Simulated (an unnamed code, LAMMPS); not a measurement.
# Glassy 63SiO2-16Na2O-21K2O (mol %) (114 atoms) in motion, part 2 of 3

Aim: follow glassy 63SiO2-16Na2O-21K2O (mol %) (114 atoms) for a short time with forces from DFT, then look at structure and electrons in the last frame.

unnamed code; Kohn-Sham DFT, r2SCAN, PAW (set soft_2), plane waves.

The cell: 24 Si, 12 Na, 16 K and 62 O. The quench rate of 10 K/ps is orders of magnitude faster than experiment. The network of bonds at the start is that of the classical potential that made the cell. The Brillouin zone is sampled at Γ only, in a cell whose shortest periodic width is 12 Å.

So far. Step 3 (Single point at the start): Neighbours are counted within 2.12 Å (O-Si), 3.38 Å (O-K), 2.98 Å (O-Na).

### Step 4. Dynamics started at 300 K

A Langevin thermostat couples each atom to a heat bath, at the price of damped dynamics. The time step is 1.0 fs.

Input file input.yaml:

```yaml
crystal:
  lattice:
    - [11.77591, 0.0, 0.0]
    - [0.0, 11.77591, 0.0]
    - [0.0, 0.0, 11.77591]
  atoms:
    [... the 114 atom lines of step 3 ...]
kpoints:
  mp_grid: { grid: [1, 1, 1] }
hamiltonian:
  xc: r2scan
scf:
  occupations: { method: fixed }
output:
  forces: true
md:
  timestep: 1.0
  n_steps: 60
  ensemble: nvt_langevin
  temperature: 300
  initial_velocities: maxwell_boltzmann
  seed: 2689
```

Run with:

```sh
dft run input.yaml --threads 4 --pin off --max-ram 8192MiB --backend cpu --events-out ev --progress --plain --runs-dir out
```

Log:

```text
Warning: md: disabling space-group detection — thermal motion breaks the input geometry's symmetry, so no spatial operation reduces the k-mesh or symmetrises the density; time reversal is kept, so that k and −k are solved as one point where they differ and the mesh holds both, and exact exchange and, on two spinor components, a DFT+U term hold to it where the run has them: [...]
[...]
Crystal: 114 atoms, lattice volume = 1632.990 Å³
Basis set: ecut = 500 eV, 41395 PW (Γ), exchange–correlation on 360×360×360 points (64 copies of the dense FFT grid, shifted against one another)
Bands: 474, of which v1, the nominal top of the filled ones, is band 360 counted from 1 (359 counted from 0)
Symmetry: 1 space group operations
k-points: 1
[...]
SCF iter   1: F=—  HF=-93256.105424 eV  |F-HF|=—  |Δ(HF+E_count)|=         —  Δρ=7.75e-3  dr2=9.77e-1  dr2_τ=7.42e0  ethr=1.77e-3  ⟨swp⟩=5.0  Hψ=1550  notcnv=0  defer=112
[...]
SCF iter   9: F=-93258.813000 eV  HF=-93258.813000 eV  |F-HF|=2.34e-8  |Δ(HF+E_count)|=   1.52e-7  Δρ=1.98e-6  dr2=6.39e-8  dr2_τ=8.72e-9  ethr=1.39e-11  ⟨swp⟩=3.0  Hψ=1500  notcnv=0
SCF 1 converged in 9 iterations: F = -93258.813000 eV  dr2 = 6.39e-8
[...]
md step     0: t =     0.00 fs  T =   297.4 K  F+E_penalty+E_count = -93258.81300005 eV  E_kin = 4.381914 eV  (9 SCF iters)
[... from here on, the SCF cycles and remarks between the steps are left out ...]
md step     1: t =     1.00 fs  T =   290.5 K  F+E_penalty+E_count = -93258.75256353 eV  E_kin = 4.281419 eV  (8 SCF iters)
md step     2: t =     2.00 fs  T =   297.1 K  F+E_penalty+E_count = -93258.87641006 eV  E_kin = 4.377319 eV  (8 SCF iters)
md step     3: t =     3.00 fs  T =   319.2 K  F+E_penalty+E_count = -93259.17155602 eV  E_kin = 4.703753 eV  (8 SCF iters)
md step     4: t =     4.00 fs  T =   335.7 K  F+E_penalty+E_count = -93259.58033835 eV  E_kin = 4.947051 eV  (8 SCF iters)
md step     5: t =     5.00 fs  T =   366.1 K  F+E_penalty+E_count = -93260.04991013 eV  E_kin = 5.394997 eV  (6 SCF iters)
md step     6: t =     6.00 fs  T =   392.2 K  F+E_penalty+E_count = -93260.54185199 eV  E_kin = 5.779153 eV  (6 SCF iters)
md step     7: t =     7.00 fs  T =   414.3 K  F+E_penalty+E_count = -93261.00335500 eV  E_kin = 6.104852 eV  (5 SCF iters)
md step     8: t =     8.00 fs  T =   435.8 K  F+E_penalty+E_count = -93261.39138276 eV  E_kin = 6.422065 eV  (6 SCF iters)
md step     9: t =     9.00 fs  T =   453.4 K  F+E_penalty+E_count = -93261.69099013 eV  E_kin = 6.681079 eV  (5 SCF iters)
md step    10: t =    10.00 fs  T =   467.9 K  F+E_penalty+E_count = -93261.89779385 eV  E_kin = 6.894191 eV  (9 SCF iters)
md step    11: t =    11.00 fs  T =   471.4 K  F+E_penalty+E_count = -93262.00660442 eV  E_kin = 6.945668 eV  (6 SCF iters)
md step    12: t =    12.00 fs  T =   474.2 K  F+E_penalty+E_count = -93262.02765376 eV  E_kin = 6.988225 eV  (5 SCF iters)
md step    13: t =    13.00 fs  T =   464.9 K  F+E_penalty+E_count = -93261.97202443 eV  E_kin = 6.851079 eV  (6 SCF iters)
md step    14: t =    14.00 fs  T =   450.5 K  F+E_penalty+E_count = -93261.85698802 eV  E_kin = 6.637711 eV  (5 SCF iters)
md step    15: t =    15.00 fs  T =   429.6 K  F+E_penalty+E_count = -93261.70843805 eV  E_kin = 6.330955 eV  (5 SCF iters)
md step    16: t =    16.00 fs  T =   423.3 K  F+E_penalty+E_count = -93261.54614422 eV  E_kin = 6.237007 eV  (5 SCF iters)
md step    17: t =    17.00 fs  T =   409.7 K  F+E_penalty+E_count = -93261.39148722 eV  E_kin = 6.037274 eV  (5 SCF iters)
md step    18: t =    18.00 fs  T =   394.3 K  F+E_penalty+E_count = -93261.27128164 eV  E_kin = 5.810941 eV  (6 SCF iters)
md step    19: t =    19.00 fs  T =   393.9 K  F+E_penalty+E_count = -93261.19560219 eV  E_kin = 5.805084 eV  (5 SCF iters)
md step    20: t =    20.00 fs  T =   389.1 K  F+E_penalty+E_count = -93261.17471431 eV  E_kin = 5.733195 eV  (8 SCF iters)
md step    21: t =    21.00 fs  T =   399.6 K  F+E_penalty+E_count = -93261.20514067 eV  E_kin = 5.889045 eV  (6 SCF iters)
md step    22: t =    22.00 fs  T =   409.4 K  F+E_penalty+E_count = -93261.27172715 eV  E_kin = 6.033457 eV  (6 SCF iters)
md step    23: t =    23.00 fs  T =   417.8 K  F+E_penalty+E_count = -93261.37260437 eV  E_kin = 6.156363 eV  (6 SCF iters)
[...]
md step    53: t =    53.00 fs  T =   437.0 K  F+E_penalty+E_count = -93263.12793984 eV  E_kin = 6.438930 eV  (5 SCF iters)
md step    54: t =    54.00 fs  T =   436.8 K  F+E_penalty+E_count = -93263.06897869 eV  E_kin = 6.435813 eV  (6 SCF iters)
md step    55: t =    55.00 fs  T =   420.1 K  F+E_penalty+E_count = -93263.02801858 eV  E_kin = 6.190596 eV  (6 SCF iters)
md step    56: t =    56.00 fs  T =   421.9 K  F+E_penalty+E_count = -93263.00990955 eV  E_kin = 6.217599 eV  (6 SCF iters)
md step    57: t =    57.00 fs  T =   414.2 K  F+E_penalty+E_count = -93263.01692137 eV  E_kin = 6.103167 eV  (5 SCF iters)
md step    58: t =    58.00 fs  T =   414.4 K  F+E_penalty+E_count = -93263.05399993 eV  E_kin = 6.106584 eV  (6 SCF iters)
md step    59: t =    59.00 fs  T =   421.6 K  F+E_penalty+E_count = -93263.12179160 eV  E_kin = 6.213163 eV  (5 SCF iters)
md step    60: t =    60.00 fs  T =   417.1 K  F+E_penalty+E_count = -93263.21864011 eV  E_kin = 6.146169 eV  (8 SCF iters)
[...]
SCF iter   2: F=-93263.218640 eV  HF=-93263.218640 eV  |F-HF|=5.60e-9  |Δ(HF+E_count)|=   3.09e-9  Δρ=6.74e-7  dr2=8.98e-9  dr2_τ=1.87e-9  ethr=8.69e-12  ⟨swp⟩=4.0  Hψ=1187  notcnv=0
SCF 62 converged in 2 iterations: F = -93263.218640 eV  dr2 = 8.98e-9
SCF converged after 2 iterations
Free energy (F): -93263.218640 eV
[...]
Internal energy: -93263.218640 eV  (E = F + TS)
E sigma→0 (E₀):  -93263.218640 eV
Fermi energy:    4.218101 eV
[...]
--- Forces (eV/Å), atoms counted from 1 ---
  atom   1  Si    -0.63425425     0.67340181    -0.33173246
  atom   2  Si    -0.99591497     0.17723655    -0.02241685
  atom   3  Si     0.11304057    -0.83485618    -0.11650579
  atom   4  Si     1.89694436    -0.65007870    -0.04031758
  atom   5  Si    -0.51834902     1.40567373    -0.51592302
  atom   6  Si    -1.11996291     1.12422648     0.29980484
  atom   7  Si     1.64626766     0.23580639     0.09887023
  atom   8  Si     1.99616355    -1.41131517     1.21491306
  atom   9  Si    -0.31339319    -1.27296622     1.92642655
  atom  10  Si     1.89314413    -1.23052612     2.90172684
  atom  11  Si     1.82944883    -2.53410478     1.39296514
  atom  12  Si     0.67507990     1.27616767     1.05506723
  atom  13  Si    -0.95419446     0.36304161    -0.94363570
  atom  14  Si    -1.27272040    -1.21786852     0.51617994
[...]
atom 113  O     -0.01392377     0.75432097    -0.46855027
  atom 114  O      0.00604922    -0.23692358    -0.24089462
  max |Σ_I F_I| component: 1.19e-4 eV/Å
--- MD trajectory: 60 steps, t = 0.0 → 60.0 fs ---
  final state: T = 417.1 K   F+E_penalty+E_count = -93263.21864011 eV   E_kin = 6.146169 eV
```

Run time: 72 min. Hardware: 4 threads of Arm Neoverse N1, shared host; peak memory 4.9 GiB.

The program notes that it switched symmetry off.

The trajectory, sampled:

```csv
time (fs),T (K),potential (meV/atom)
0.0,297,0.0
4.0,336,-6.7
8.0,436,-22.6
12.0,474,-28.2
16.0,423,-24.0
20.0,389,-20.7
24.0,420,-23.6
28.0,432,-26.6
32.0,408,-27.0
36.0,444,-31.2
40.0,466,-37.8
44.0,478,-41.2
48.0,464,-40.6
52.0,440,-38.4
56.0,422,-36.8
60.0,417,-38.6
```

Mean square displacement from the first frame to the last: Si 0.023 Å², Na 0.18 Å², K 0.056 Å², O 0.047 Å².

The mean square displacement by time lag:

```csv
time lag (fs),K (Å²),Na (Å²),O (Å²),Si (Å²)
1.0,2.4e-5,6.8e-5,6.1e-5,3.8e-5
2.0,9.6e-5,2.7e-4,2.4e-4,1.5e-4
3.0,2.2e-4,6.2e-4,5.5e-4,3.4e-4
5.0,5.9e-4,0.00173,0.00150,9.2e-4
7.0,0.00115,0.00340,0.00289,0.00174
8.0,0.00149,0.00445,0.00373,0.00222
9.0,0.00187,0.00563,0.00464,0.00274
10.0,0.00230,0.00696,0.00563,0.00330
13.0,0.00381,0.0118,0.00893,0.00508
14.0,0.00439,0.0136,0.0101,0.00568
15.0,0.00501,0.0157,0.0113,0.00628
16.0,0.00566,0.0178,0.0125,0.00687
17.0,0.00635,0.0201,0.0137,0.00745
20.0,0.00861,0.0277,0.0173,0.00905
21.0,0.00942,0.0304,0.0185,0.00952
22.0,0.0103,0.0333,0.0196,0.00998
23.0,0.0111,0.0363,0.0207,0.0104
25.0,0.0130,0.0427,0.0229,0.0112
27.0,0.0149,0.0494,0.0249,0.0119
28.0,0.0159,0.0529,0.0259,0.0122
30.0,0.0180,0.0602,0.0278,0.0128
```

Over the second half of 60 fs the temperature averages 441 K with swings of 22 K r.m.s. From first frame to last Na has the largest mean square displacement, 0.18 Å² at the end; the farthest move is 0.80 Å. The mean temperature of 441 K lies well off the 300 K of the input, so the thermostat hasn't yet brought the run to equilibrium. The count of bonds goes from 267 in the first frame to 273 in the last, by one set of cutoffs: 4 pairs passed out of them and 10 came within. The run spans 0.06 ps, too short for its means to be equilibrium values.

### Step 5. Structure statistics late in the run

The g(r) is a mean over the second half; what follows it is taken at the last frame.

Bonds before and after, by the cutoffs listed below:

```csv
pair,bonds before,bonds after,mean before (Å),mean after (Å),spread before (Å),spread after (Å)
O-Si,96,96,1.617,1.629,0.056,0.046
O-K,113,114,2.938,2.913,0.258,0.248
O-Na,58,63,2.453,2.470,0.230,0.222
```

Density 2.61 g/cm³, 14.32 Å³ an atom.

Mean of 17 frames. g(r), total and by pair (bins of 0.2 Å):

```csv
r (Å),total,O-O,O-Si,O-K,O-Na,Si-Si,Si-K
1.50,0.85,0.00,3.73,0.00,0.00,0.00,0.00
1.70,2.71,0.00,11.81,0.00,0.00,0.00,0.00
1.90,0.01,0.00,0.03,0.00,0.00,0.00,0.00
2.10,0.15,0.00,0.00,0.00,1.32,0.00,0.00
2.30,0.42,0.03,0.08,0.12,3.28,0.00,0.00
2.50,0.97,1.57,0.00,0.99,2.92,0.00,0.00
2.70,2.04,4.82,0.00,2.86,1.08,0.00,0.00
2.90,0.91,0.75,0.07,2.77,0.58,0.71,0.00
3.10,0.81,0.39,0.07,1.30,0.26,4.89,0.94
3.30,0.95,0.62,0.49,0.67,0.51,2.21,2.41
3.50,1.08,0.92,1.04,0.48,0.69,0.15,2.83
3.70,0.90,0.62,1.36,0.66,0.56,0.00,1.75
3.90,1.00,0.78,1.28,0.96,0.96,0.45,1.95
4.10,1.09,0.70,2.21,0.69,0.88,0.78,1.04
4.30,1.07,0.99,1.54,0.90,1.14,0.62,0.86
4.50,0.96,1.02,0.70,0.93,1.69,0.86,0.65
4.70,0.99,1.09,0.90,0.97,1.25,1.00,0.69
4.90,1.09,1.21,0.84,1.18,1.50,1.52,0.63
5.10,1.10,1.42,0.93,1.33,0.76,1.20,0.42
5.30,0.98,1.24,0.77,1.15,0.63,1.48,0.42
5.50,0.84,0.90,0.89,0.92,0.72,0.98,0.49
5.70,0.93,0.86,1.01,0.89,0.87,1.18,0.89
```

Bonds by pair of elements; cutoffs follow the first minimum of g(r), held within bounds set by covalent radii, and pairs that aren't listed don't count as bonded:

```csv
pair A-B,cutoff (Å),bonds,mean length (Å),spread (Å),shortest (Å),B about A,A about B
O-Si,2.08,96,1.63,0.046,1.51,1.55,4
O-K,3.52,114,2.91,0.248,2.40,1.84,7.12
O-Na,3.09,63,2.47,0.222,2.02,1.02,5.25
```

How many atoms have how many bonded neighbours:

```csv
element,mean,2,3,4,5,6,7,8,9
K,7.12,0,0,0,1,3,6,5,1
Na,5.25,0,0,2,7,2,0,1,0
O,4.40,2,18,14,13,11,4,0,0
Si,4,0,0,24,0,0,0,0,0
```

Bond angles, per cent of each kind in bins of 5°:

```csv
angle (°),K-O-Si,O-Si-O,O-Na-O,K-O-Na
50–55,0.0,0.0,0.7,0.0
55–60,0.0,0.0,6.4,1.5
60–65,0.0,0.0,2.9,0.8
65–70,1.3,0.0,6.4,13.6
70–75,2.0,0.0,4.3,10.6
75–80,8.6,0.0,2.9,14.4
80–85,9.9,0.0,2.9,12.1
85–90,10.6,0.0,3.6,3.8
90–95,9.9,0.7,11.4,3.8
95–100,13.9,3.5,7.9,3.0
100–105,7.3,18.1,9.3,2.3
105–110,5.3,33.3,7.9,3.8
110–115,4.6,29.2,2.9,3.8
115–120,3.3,10.4,4.3,6.8
120–125,5.3,4.2,2.9,1.5
125–130,4.6,0.7,4.3,3.0
130–135,2.6,0.0,2.9,3.0
135–140,3.3,0.0,2.1,2.3
140–145,2.6,0.0,3.6,2.3
145–150,0.0,0.0,1.4,0.0
150–155,1.3,0.0,2.1,3.0
155–160,1.3,0.0,2.9,2.3
160–165,0.7,0.0,1.4,0.8
165–170,0.0,0.0,2.9,0.0
170–175,0.7,0.0,0.0,1.5
175–180,0.7,0.0,0.0,0.0
```

Bond angles (no mean is given where the spread exceeds 20°):

```csv
angle,count,mean (°),spread (°)
K-O-Si,151,-,-
O-Si-O,144,109,5.8
O-Na-O,140,-,-
K-O-Na,132,-,-
```

Oxygen atoms by the number of network formers (Si, P, Ge, B, Al, As, Ga) bound to them:

```csv
network formers bound to O,O atoms,per cent
0,0,0
1,28,45.2
2,34,54.8
```

Network units: each former by its oxygen neighbours and how many of them bridge to another former:

```csv
former,O neighbours,bridging O,atoms
Si,4,1,2
Si,4,2,5
Si,4,3,12
Si,4,4,5
```

Bond length by coordination (bonds to H left out):

```csv
element,coordination,atoms,mean bond length (Å)
K,5,1,2.75
K,6,3,2.88
K,7,6,2.92
K,8,5,2.92
K,9,1,3.01
Na,4,2,2.35
Na,5,7,2.45
Na,6,2,2.54
Na,8,1,2.59
O,2,2,1.62
O,3,18,2.03
O,4,14,2.25
O,5,13,2.46
O,6,11,2.53
O,7,4,2.68
```

First main peaks of g(r), for some of the pairs, lie near 2.7 Å (O-O), 1.6 Å (O-Si), 2.8 Å (O-K), 2.4 Å (O-Na), 3.1 Å (Si-Si) and 3.4 Å (Si-K). With the cutoffs above, 38 % of K atoms have 7, 58 % of Na atoms have 5, 29 % of O atoms have 3 and all Si atoms have 4 bonded neighbours. 55 % of the oxygens bridge two formers (Si) and 45 % are non-bridging. The commonest Si unit has 4 oxygens, 3 of them shared with other formers (12 of 24 atoms).

(Continued in part 3 of 3.)

[Logs are printed without paths, hosts, clocks, repeated set-up lines and the standing remarks that a program may print on its own settings, such as how far it seeks lower states.]

[Hosts, paths, dates, database ids (printed as entryN), source tags and the programs' standing remarks are cut or masked in the printed files.]
